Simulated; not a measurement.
# Calculated records

## The honeycomb BAs bilayer (AB) under a gate

The cell holds 4 atoms: 2 As and 2 B. Its edges and angles: a = 3.371 Å, b = 3.371 Å, c = 36.666 Å, α = 90.0°, β = 90.0°, γ = 120.0°. Regions: layer 1: honeycomb BAs, 2 atoms (1 As and 1 B); layer 2: honeycomb BAs, 2 atoms (1 As and 1 B). Vacuum lies along c.

| Item | Value |
| --- | --- |
| method | plane-wave DFT, PBE-D3(BJ), built-in PAW (and 1 further level or step) |
| program | unnamed code |
| settings of one run | cutoff 420 eV, 84×84×1 k-mesh, Fermi-Dirac occupations, smearing width 0.02585 eV, 2 layers, stack honeycomb BAs bilayer (AB), gates one, above, added electrons 0, PAW set soft 2, distance from the layer to a gate 5 Å |
| cost | 15 runs, 41 min in all on 4 threads of Arm Neoverse V1, shared host (the runs of this entry) |
| notes | The program’s warnings: xc potential rough in thin density. Spin-orbit coupling is left out. |
| gap with uncharged gates | 0.636 eV |
| gate voltage at 10×10¹³ holes per cm² | -7.22 V |
| gate voltage at 10×10¹³ electrons per cm² | +7.25 V |
| total capacitance near 8×10¹³ holes per cm² | 2.28 µF/cm² |

Putting 10×10¹³ holes per cm² on the layer takes -7.22 V on the gate; how far the Fermi level moves against the bands is taken for single layers without spin and with an even electron count alone. Between the first holes and the first electrons the voltage runs over 2.04 V: the drop across the plates for that charge, plus the way of the Fermi level through the region of the 0.64 eV gap. The zero of the voltage lies where the smearing puts the uncharged Fermi level.

[Hosts, paths, dates, database ids (printed as entryN), source tags and the programs' standing remarks are cut or masked in the printed files.]

[Maps of the electrostatic potential energy from the program leave out the sawtooth potential of an applied field or a dipole correction, so their vacuum need not be flat; planar profiles and work functions include it.]
